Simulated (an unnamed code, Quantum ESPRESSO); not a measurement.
# Evanescent states of ZrO2, fluorite type, lattice constant set to 4.867 Å, part 2 of 3

Wanted: the complex band structure of ZrO2, fluorite type, lattice constant set to 4.867 Å, as for a tunnel barrier.

Quantum ESPRESSO 7.5; plane-wave DFT, LDA, PseudoDojo norm-conserving pseudopotentials; cross-check by the unnamed code with PAW datasets.

So far. Step 2 (SCF with pw.x): The run needed 11 iterations to bring the estimated error under 1e-09 Ry.

### Step 3. Complex band structure

Level of this step: complex band structure by pwcond; plane-wave DFT, LDA, PseudoDojo norm-conserving pseudopotentials (Quantum ESPRESSO).

ikind = 0 solves one period of the crystal for all kz, real and complex, at each energy and k across. ewind and epsproj trim the two-dimensional plane-wave basis; nz1 sets the subslabs.

cbs.in

```
&inputcond
  outdir = './out'
  prefixl = 'scf'
  band_file = 'cbs'
  ikind = 0
  ewind = 4.0
  epsproj = 1e-05
  nz1 = 7
  energy0 = 6.9
  denergy = -0.23
/
4
  0.00000000 0.00000000 1.00000000
  0.50000000 0.00000000 1.00000000
  0.50000000 0.50000000 1.00000000
  0.25000000 0.00000000 1.00000000
40
```

Launch:

```bash
$ OMP_NUM_THREADS=1 mpirun -n 2 pwcond.x -in cbs.in > cbs.out
```

Output:

```text
[banner, memory and clock lines left out]
Program PWCOND v.7.5 starts

          URL

     ./out/scf.save/

     IMPORTANT: XC functional enforced from input :
     Exchange-correlation= PW
                           (   1   4   0   0   0   0   0)
     Any further DFT definition will be discarded
     Please, verify this is what you really want

     Check: negative core charge=   -0.000004
     Reading collected, re-writing distributed wavefunctions

===== INPUT FILE containing the left lead =====

     GEOMETRY:

     lattice parameter (alat)  =       6.5035  a.u.
     the volume                =     389.0009 (a.u.)^3
     the cross section         =      42.2951 (a.u.)^2
     l of the unit cell        =       1.4142 (alat)
     number of atoms/cell      =            6
     number of atomic types    =            2

     crystal axes: (cart. coord. in units of alat)
               a(1) = (  1.0000  0.0000  0.0000 )
               a(2) = (  0.0000  1.0000  0.0000 )
               a(3) = (  0.0000  0.0000  1.4142 )

   Cartesian axes

     site n.     atom                  positions (alat units)
          1        Zr     tau(  1)=(  0.0000  0.0000  1.4142  )
          2        O      tau(  2)=(  0.5000  0.0000  0.3536  )
          3        O      tau(  3)=(  0.0000  0.5000  0.3536  )
          4        Zr     tau(  4)=(  0.5000  0.5000  0.7071  )
          5        O      tau(  5)=(  0.5000  0.0000  1.0607  )
          6        O      tau(  6)=(  0.0000  0.5000  1.0607  )

     nr1s                      =           36
     nr2s                      =           36
     nr3s                      =           50
     nr1sx                     =           36
     nr2sx                     =           36
     nr3sx                     =           50
     nr1                       =           36
     nr2                       =           36
     nr3                       =           50
     nr1x                      =           36
     nr2x                      =           36
     nr3x                      =           50

 _______________________________
  Radii of nonlocal spheres:

     type       ibeta     ang. mom.          radius (alat units)
       Zr         1         0                    0.2322
       Zr         2         0                    0.2399
       Zr         3         1                    0.2368
       Zr         4         1                    0.2399
       Zr         5         2                    0.2368
       Zr         6         2                    0.2337
       O          1         0                    0.2060
       O          2         0                    0.2076
       O          3         1                    0.2214
       O          4         1                    0.2230
       O          5         2                    0.2091
----- General information -----

----- Complex band structure calculation -----

     nrx                       =           36
     nry                       =           36
     nz1                       =            7

     energy0               =         6.9E+00
     denergy               =        -2.3E-01
     nenergy               =         40
     ecut2d                =         7.2E+01
     ewind                 =         4.0E+00
     epsproj               =         1.0E-05

     number of k_|| points=    4
                       cryst. coord.
        k(    1) = (   0.0000000   0.0000000), wk =   0.2500000
        k(    2) = (   0.5000000   0.0000000), wk =   0.2500000
        k(    3) = (   0.5000000   0.5000000), wk =   0.2500000
        k(    4) = (   0.2500000   0.0000000), wk =   0.2500000
----- Information about left lead -----

     nocros                   =           18
     noins                    =           70
     norb                     =          106
     norbf                    =          106
     nrz                      =           50

      iorb      type   ibeta   ang. mom.   m       position (alat)
        1        1       1        0        1   taunew(   1)=(  0.0000  0.0000  0.0000)
        2        1       2        0        1   taunew(   2)=(  0.0000  0.0000  0.0000)
        3        1       3        1        1   taunew(   3)=(  0.0000  0.0000  0.0000)
        4        1       3        1        2   taunew(   4)=(  0.0000  0.0000  0.0000)
        5        1       3        1        3   taunew(   5)=(  0.0000  0.0000  0.0000)
        6        1       4        1        1   taunew(   6)=(  0.0000  0.0000  0.0000)
        7        1       4        1        2   taunew(   7)=(  0.0000  0.0000  0.0000)
        8        1       4        1        3   taunew(   8)=(  0.0000  0.0000  0.0000)
        9        1       5        2        1   taunew(   9)=(  0.0000  0.0000  0.0000)
       10        1       5        2        2   taunew(  10)=(  0.0000  0.0000  0.0000)
       11        1       5        2        3   taunew(  11)=(  0.0000  0.0000  0.0000)
       12        1       5        2        4   taunew(  12)=(  0.0000  0.0000  0.0000)
       13        1       5        2        5   taunew(  13)=(  0.0000  0.0000  0.0000)
       14        1       6        2        1   taunew(  14)=(  0.0000  0.0000  0.0000)
       15        1       6        2        2   taunew(  15)=(  0.0000  0.0000  0.0000)
       16        1       6        2        3   taunew(  16)=(  0.0000  0.0000  0.0000)
       17        1       6        2        4   taunew(  17)=(  0.0000  0.0000  0.0000)
       18        1       6        2        5   taunew(  18)=(  0.0000  0.0000  0.0000)
       19        2       1        0        1   taunew(  19)=(  0.5000  0.0000  0.3536)
       20        2       2        0        1   taunew(  20)=(  0.5000  0.0000  0.3536)
       21        2       3        1        1   taunew(  21)=(  0.5000  0.0000  0.3536)
       22        2       3        1        2   taunew(  22)=(  0.5000  0.0000  0.3536)
       23        2       3        1        3   taunew(  23)=(  0.5000  0.0000  0.3536)
       24        2       4        1        1   taunew(  24)=(  0.5000  0.0000  0.3536)
       25        2       4        1        2   taunew(  25)=(  0.5000  0.0000  0.3536)
       26        2       4        1        3   taunew(  26)=(  0.5000  0.0000  0.3536)
       27        2       5        2        1   taunew(  27)=(  0.5000  0.0000  0.3536)
       28        2       5        2        2   taunew(  28)=(  0.5000  0.0000  0.3536)
       29        2       5        2        3   taunew(  29)=(  0.5000  0.0000  0.3536)
       30        2       5        2        4   taunew(  30)=(  0.5000  0.0000  0.3536)
       31        2       5        2        5   taunew(  31)=(  0.5000  0.0000  0.3536)
       32        2       1        0        1   taunew(  32)=(  0.0000  0.5000  0.3536)
[...]
35        2       3        1        2   taunew(  35)=(  0.0000  0.5000  0.3536)
       36        2       3        1        3   taunew(  36)=(  0.0000  0.5000  0.3536)
       37        2       4        1        1   taunew(  37)=(  0.0000  0.5000  0.3536)
       38        2       4        1        2   taunew(  38)=(  0.0000  0.5000  0.3536)
       39        2       4        1        3   taunew(  39)=(  0.0000  0.5000  0.3536)
       40        2       5        2        1   taunew(  40)=(  0.0000  0.5000  0.3536)
       41        2       5        2        2   taunew(  41)=(  0.0000  0.5000  0.3536)
       42        2       5        2        3   taunew(  42)=(  0.0000  0.5000  0.3536)
       43        2       5        2        4   taunew(  43)=(  0.0000  0.5000  0.3536)
       44        2       5        2        5   taunew(  44)=(  0.0000  0.5000  0.3536)
       45        1       1        0        1   taunew(  45)=(  0.5000  0.5000  0.7071)
       46        1       2        0        1   taunew(  46)=(  0.5000  0.5000  0.7071)
       47        1       3        1        1   taunew(  47)=(  0.5000  0.5000  0.7071)
       48        1       3        1        2   taunew(  48)=(  0.5000  0.5000  0.7071)
       49        1       3        1        3   taunew(  49)=(  0.5000  0.5000  0.7071)
       50        1       4        1        1   taunew(  50)=(  0.5000  0.5000  0.7071)
       51        1       4        1        2   taunew(  51)=(  0.5000  0.5000  0.7071)
       52        1       4        1        3   taunew(  52)=(  0.5000  0.5000  0.7071)
       53        1       5        2        1   taunew(  53)=(  0.5000  0.5000  0.7071)
       54        1       5        2        2   taunew(  54)=(  0.5000  0.5000  0.7071)
       55        1       5        2        3   taunew(  55)=(  0.5000  0.5000  0.7071)
       56        1       5        2        4   taunew(  56)=(  0.5000  0.5000  0.7071)
       57        1       5        2        5   taunew(  57)=(  0.5000  0.5000  0.7071)
       58        1       6        2        1   taunew(  58)=(  0.5000  0.5000  0.7071)
       59        1       6        2        2   taunew(  59)=(  0.5000  0.5000  0.7071)
       60        1       6        2        3   taunew(  60)=(  0.5000  0.5000  0.7071)
       61        1       6        2        4   taunew(  61)=(  0.5000  0.5000  0.7071)
       62        1       6        2        5   taunew(  62)=(  0.5000  0.5000  0.7071)
       63        2       1        0        1   taunew(  63)=(  0.5000  0.0000  1.0607)
       64        2       2        0        1   taunew(  64)=(  0.5000  0.0000  1.0607)
       65        2       3        1        1   taunew(  65)=(  0.5000  0.0000  1.0607)
       66        2       3        1        2   taunew(  66)=(  0.5000  0.0000  1.0607)
       67        2       3        1        3   taunew(  67)=(  0.5000  0.0000  1.0607)
       68        2       4        1        1   taunew(  68)=(  0.5000  0.0000  1.0607)
       69        2       4        1        2   taunew(  69)=(  0.5000  0.0000  1.0607)
       70        2       4        1        3   taunew(  70)=(  0.5000  0.0000  1.0607)
       71        2       5        2        1   taunew(  71)=(  0.5000  0.0000  1.0607)
       72        2       5        2        2   taunew(  72)=(  0.5000  0.0000  1.0607)
       73        2       5        2        3   taunew(  73)=(  0.5000  0.0000  1.0607)
       74        2       5        2        4   taunew(  74)=(  0.5000  0.0000  1.0607)
       75        2       5        2        5   taunew(  75)=(  0.5000  0.0000  1.0607)
       76        2       1        0        1   taunew(  76)=(  0.0000  0.5000  1.0607)
       77        2       2        0        1   taunew(  77)=(  0.0000  0.5000  1.0607)
       78        2       3        1        1   taunew(  78)=(  0.0000  0.5000  1.0607)
       79        2       3        1        2   taunew(  79)=(  0.0000  0.5000  1.0607)
       80        2       3        1        3   taunew(  80)=(  0.0000  0.5000  1.0607)
       81        2       4        1        1   taunew(  81)=(  0.0000  0.5000  1.0607)
       82        2       4        1        2   taunew(  82)=(  0.0000  0.5000  1.0607)
       83        2       4        1        3   taunew(  83)=(  0.0000  0.5000  1.0607)
       84        2       5        2        1   taunew(  84)=(  0.0000  0.5000  1.0607)
       85        2       5        2        2   taunew(  85)=(  0.0000  0.5000  1.0607)
       86        2       5        2        3   taunew(  86)=(  0.0000  0.5000  1.0607)
       87        2       5        2        4   taunew(  87)=(  0.0000  0.5000  1.0607)
       88        2       5        2        5   taunew(  88)=(  0.0000  0.5000  1.0607)
       89        1       1        0        1   taunew(  89)=(  0.0000  0.0000  1.4142)
       90        1       2        0        1   taunew(  90)=(  0.0000  0.0000  1.4142)
       91        1       3        1        1   taunew(  91)=(  0.0000  0.0000  1.4142)
       92        1       3        1        2   taunew(  92)=(  0.0000  0.0000  1.4142)
       93        1       3        1        3   taunew(  93)=(  0.0000  0.0000  1.4142)
       94        1       4        1        1   taunew(  94)=(  0.0000  0.0000  1.4142)
       95        1       4        1        2   taunew(  95)=(  0.0000  0.0000  1.4142)
       96        1       4        1        3   taunew(  96)=(  0.0000  0.0000  1.4142)
       97        1       5        2        1   taunew(  97)=(  0.0000  0.0000  1.4142)
       98        1       5        2        2   taunew(  98)=(  0.0000  0.0000  1.4142)
       99        1       5        2        3   taunew(  99)=(  0.0000  0.0000  1.4142)
      100        1       5        2        4   taunew( 100)=(  0.0000  0.0000  1.4142)
      101        1       5        2        5   taunew( 101)=(  0.0000  0.0000  1.4142)
      102        1       6        2        1   taunew( 102)=(  0.0000  0.0000  1.4142)
      103        1       6        2        2   taunew( 103)=(  0.0000  0.0000  1.4142)
      104        1       6        2        3   taunew( 104)=(  0.0000  0.0000  1.4142)
      105        1       6        2        4   taunew( 105)=(  0.0000  0.0000  1.4142)
      106        1       6        2        5   taunew( 106)=(  0.0000  0.0000  1.4142)
 ngper, shell number =          241          35
 ngper, n2d =          241         123
---  E-Ef =    6.9000000  k =    0.0000000   0.0000000
---  ie =          1  ik =          1
 Nchannels of the left tip =            0
 Right moving states:
   k1(2pi/a)   k2(2pi/a)   E-Ef (eV)
 Left moving states:
   k1(2pi/a)   k2(2pi/a)   E-Ef (eV)

---  E-Ef =    6.6700000  k =    0.0000000   0.0000000
---  ie =          2  ik =          1
 Nchannels of the left tip =            0
 Right moving states:
   k1(2pi/a)   k2(2pi/a)   E-Ef (eV)
 Left moving states:
   k1(2pi/a)   k2(2pi/a)   E-Ef (eV)
[... further energies and points left out ...]
---  E-Ef =   -1.8400000  k =    0.2500000   0.0000000
---  ie =         39  ik =          4
 Nchannels of the left tip =            4
 Right moving states:
   k1(2pi/a)   k2(2pi/a)   E-Ef (eV)
   0.1989531   0.0000000  -1.8400000
  -0.2819983  -0.0000000  -1.8400000
   0.3197479   0.0000000  -1.8400000
  -0.3312238  -0.0000000  -1.8400000
 Left moving states:
   k1(2pi/a)   k2(2pi/a)   E-Ef (eV)
  -0.1989531   0.0000000  -1.8400000
   0.2819983  -0.0000000  -1.8400000
  -0.3197479   0.0000000  -1.8400000
   0.3312238  -0.0000000  -1.8400000

---  E-Ef =   -2.0700000  k =    0.2500000   0.0000000
---  ie =         40  ik =          4
 Nchannels of the left tip =            4
 Right moving states:
   k1(2pi/a)   k2(2pi/a)   E-Ef (eV)
   0.1445006   0.0000000  -2.0700000
   0.3061091  -0.0000000  -2.0700000
  -0.3148185   0.0000000  -2.0700000
  -0.3644959  -0.0000000  -2.0700000
 Left moving states:
   k1(2pi/a)   k2(2pi/a)   E-Ef (eV)
  -0.1445006   0.0000000  -2.0700000
  -0.3061091  -0.0000000  -2.0700000
   0.3148185   0.0000000  -2.0700000
   0.3644959  -0.0000000  -2.0700000

Note: The following floating-point exceptions are signalling: IEEE_UNDERFLOW_FLAG
Note: The following floating-point exceptions are signalling: IEEE_UNDERFLOW_FLAG
```

Hardware: 2 MPI ranks of Arm Neoverse N1, shared host.

This step gave:

| Item | Value |
| --- | --- |
| peak of the smallest κ at the zone centre | 0.263 Å⁻¹ |
| energy of the peak at the zone centre | 1.61 eV |
| peak of the smallest κ at (1/2, 0) | 0.453 Å⁻¹ |
| peak of the smallest κ at (1/2, 1/2) | 0.529 Å⁻¹ |

K across = (0, 0) in the cell's reciprocal vectors; values within 0.0025 1/Å of each other count once, columns are sorted by size at each energy, a dash where no further value was kept. The Im kz of the slowest decaying states by energy, zero at the highest filled level of the SCF mesh:

```csv
energy (eV),decay 1 (Å⁻¹),decay 2 (Å⁻¹),decay 3 (Å⁻¹)
-2.07,0.17,0.826,1.00
-1.61,0.743,0.978,1.19
-1.15,0.627,0.951,1.15
-0.69,0.415,0.923,1.12
-0.46,0.082,0.907,1.10
0.00,0.171,0.391,0.875
0.46,0.174,0.216,0.506
0.92,0.239,0.244,0.572
1.38,0.259,0.282,0.617
1.84,0.263,0.313,0.649
2.30,0.256,0.335,0.65
2.53,0.246,0.343,0.617
2.99,0.209,0.355,0.521
3.45,0.117,0.263,0.362
3.91,0.271,0.362,0.632
4.37,0.357,0.574,0.701
4.83,0.137,0.346,0.519
5.29,0.301,0.328,0.468
5.52,0.178,0.316,0.342
5.98,0.283,0.374,0.391
6.44,0.235,0.332,0.423
6.90,0.154,0.252,0.438
```

K across = (0, 0) in the cell's reciprocal vectors. Table of Re kz of states that move upwards by energy, zero at the highest filled level of the SCF mesh:

```csv
energy (eV),channel 1 (Å⁻¹),channel 2 (Å⁻¹),channel 3 (Å⁻¹),channel 4 (Å⁻¹),channel 5 (Å⁻¹)
-2.07,-0.453,-0.335,-,-,-
-1.38,-0.352,-0.230,0.178,0.178,-
-0.69,-0.237,-0.0793,0.465,0.465,-
-0.23,-0.134,-,-,-,-
0.00,-0.0270,-,-,-,-
0.46,-,-,-,-,-
1.15,-,-,-,-,-
1.84,-,-,-,-,-
2.53,-,-,-,-,-
2.99,-,-,-,-,-
3.68,0.0931,0.196,-,-,-
4.37,0.291,0.367,0.635,-,-
5.06,-0.331,-,-,-,-
5.52,-,-,-,-,-
6.21,-,-,-,-,-
6.90,-,-,-,-,-
```

K across = (1/2, 0) in the cell's reciprocal vectors; values within 0.0025 1/Å of each other count once, columns are sorted by size at each energy, a dash where no further value was kept. Im kz of the slowest decaying states against energy, zero at the highest filled level of the SCF mesh:

```csv
energy (eV),decay 1 (Å⁻¹),decay 2 (Å⁻¹),decay 3 (Å⁻¹)
-2.07,0.129,0.162,0.167
-1.84,0.089,0.298,0.301
-1.61,0.112,0.128,0.378
-1.38,0.211,0.22,0.436
-1.15,0.27,0.276,0.482
-0.92,0.313,0.318,0.519
-0.69,0.346,0.35,0.55
-0.46,0.124,0.372,0.376
-0.23,0.234,0.393,0.396
0.00,0.301,0.41,0.413
0.46,0.389,0.435,0.637
0.69,0.422,0.443,0.645
0.92,0.448,0.649,-
1.15,0.452,0.472,0.652
1.38,0.453,0.492,0.652
1.61,0.452,0.508,-
1.84,0.449,0.522,0.647
2.07,0.444,0.531,0.642
2.30,0.436,0.536,0.638
2.53,0.426,0.534,0.635
2.76,0.412,0.525,0.635
2.99,0.396,0.507,0.637
3.22,0.375,0.479,0.642
3.45,0.35,0.441,0.648
3.68,0.317,0.387,0.654
3.91,0.275,0.301,0.65
4.14,0.076,0.215,0.604
4.37,0.106,0.537,-
4.83,0.443,0.693,1.55
5.06,0.46,0.702,1.53
5.29,0.465,0.711,1.51
5.52,0.163,0.168,0.46
5.75,0.249,0.253,0.45
5.98,0.305,0.308,0.432
6.21,0.346,0.349,0.409
6.44,0.379,0.764,-
6.67,0.342,0.405,0.775
6.90,0.292,0.426,0.429
```

K across = (1/2, 1/2) in the cell's reciprocal vectors; values within 0.0025 1/Å of each other count once, columns are sorted by size at each energy, a dash where no further value was kept. Table of Im kz of the slowest decaying states by energy, zero at the highest filled level of the SCF mesh:

```csv
energy (eV),decay 1 (Å⁻¹),decay 2 (Å⁻¹),decay 3 (Å⁻¹)
-2.07,0.385,0.552,1.53
-1.84,0.34,0.41,1.52
-1.61,0.199,0.431,1.51
-1.38,0.334,0.45,1.50
-1.15,0.409,0.419,0.466
-0.92,0.422,0.48,0.483
-0.69,0.394,0.492,0.535
-0.46,0.315,0.502,0.579
-0.23,0.511,0.616,1.39
0.00,0.518,0.648,1.36
0.46,0.49,0.526,0.702
0.69,0.529,0.567,0.725
0.92,0.529,0.623,0.746
1.15,0.528,0.668,0.764
1.38,0.525,0.703,0.781
1.61,0.521,0.733,0.797
1.84,0.514,0.757,0.811
2.07,0.505,0.777,0.824
2.30,0.494,0.794,0.836
2.53,0.479,0.808,0.848
2.76,0.46,0.819,0.858
2.99,0.437,0.829,0.867
3.22,0.407,0.836,0.875
3.45,0.368,0.841,0.883
3.68,0.314,0.845,0.884
3.91,0.234,0.844,0.847
4.14,0.034,0.801,0.848
4.37,0.755,0.846,0.906
4.83,0.644,0.84,0.914
5.06,0.082,0.568,0.834
5.29,0.438,0.827,0.919
5.52,0.334,0.819,0.92
5.75,0.442,0.808,0.89
5.98,0.499,0.796,0.851
6.21,0.539,0.781,0.808
6.44,0.569,0.758,0.765
6.67,0.592,0.698,0.745
6.90,0.611,0.619,0.722
```

K across = (1/4, 0) in the cell's reciprocal vectors; values within 0.0025 1/Å of each other count once, columns are sorted by size at each energy, a dash where no further value was kept. Table of Im kz of the slowest decaying states by energy, zero at the highest filled level of the SCF mesh:

```csv
energy (eV),decay 1 (Å⁻¹),decay 2 (Å⁻¹),decay 3 (Å⁻¹)
-2.07,0.345,0.359,0.641
-1.84,0.172,0.235,0.621
-1.61,0.045,0.588,1.46
-1.38,0.464,0.564,1.44
-1.15,0.263,0.662,1.42
-0.92,0.206,0.418,0.7
-0.69,0.286,0.489,0.725
-0.46,0.339,0.536,0.745
-0.23,0.115,0.13,0.378
0.00,0.18,0.409,0.595
0.46,0.242,0.261,0.453
0.69,0.264,0.288,0.468
0.92,0.282,0.31,0.481
1.15,0.296,0.329,0.49
1.38,0.307,0.345,0.497
1.61,0.316,0.358,0.501
1.84,0.322,0.368,0.502
2.07,0.325,0.376,0.502
2.30,0.325,0.382,0.499
2.53,0.323,0.386,0.493
2.76,0.317,0.387,0.485
2.99,0.306,0.386,0.473
3.22,0.29,0.381,0.458
3.45,0.266,0.373,0.437
3.68,0.228,0.358,0.409
3.91,0.165,0.333,0.371
4.14,0.289,0.312,0.576
4.37,0.179,0.199,0.55
4.83,0.058,0.431,0.529
5.06,0.244,0.552,0.649
5.29,0.304,0.577,0.615
5.52,0.131,0.334,0.574
5.75,0.227,0.349,0.529
5.98,0.282,0.354,0.49
6.21,0.321,0.35,0.455
6.44,0.338,0.349,0.422
6.67,0.318,0.369,0.388
6.90,0.285,0.349,0.384
```

(Continued in part 3 of 3.)

[Logs are printed without paths, hosts, clocks, repeated set-up lines and the standing remarks that a program may print on its own settings, such as how far it seeks lower states.]

[Hosts, paths, dates, database ids (printed as entryN), source tags and the programs' standing remarks are cut or masked in the printed files.]

[Maps of the electrostatic potential energy from the unnamed code leave out the sawtooth potential of an applied field or a dipole correction, so their vacuum need not be flat; planar profiles and work functions include it.]
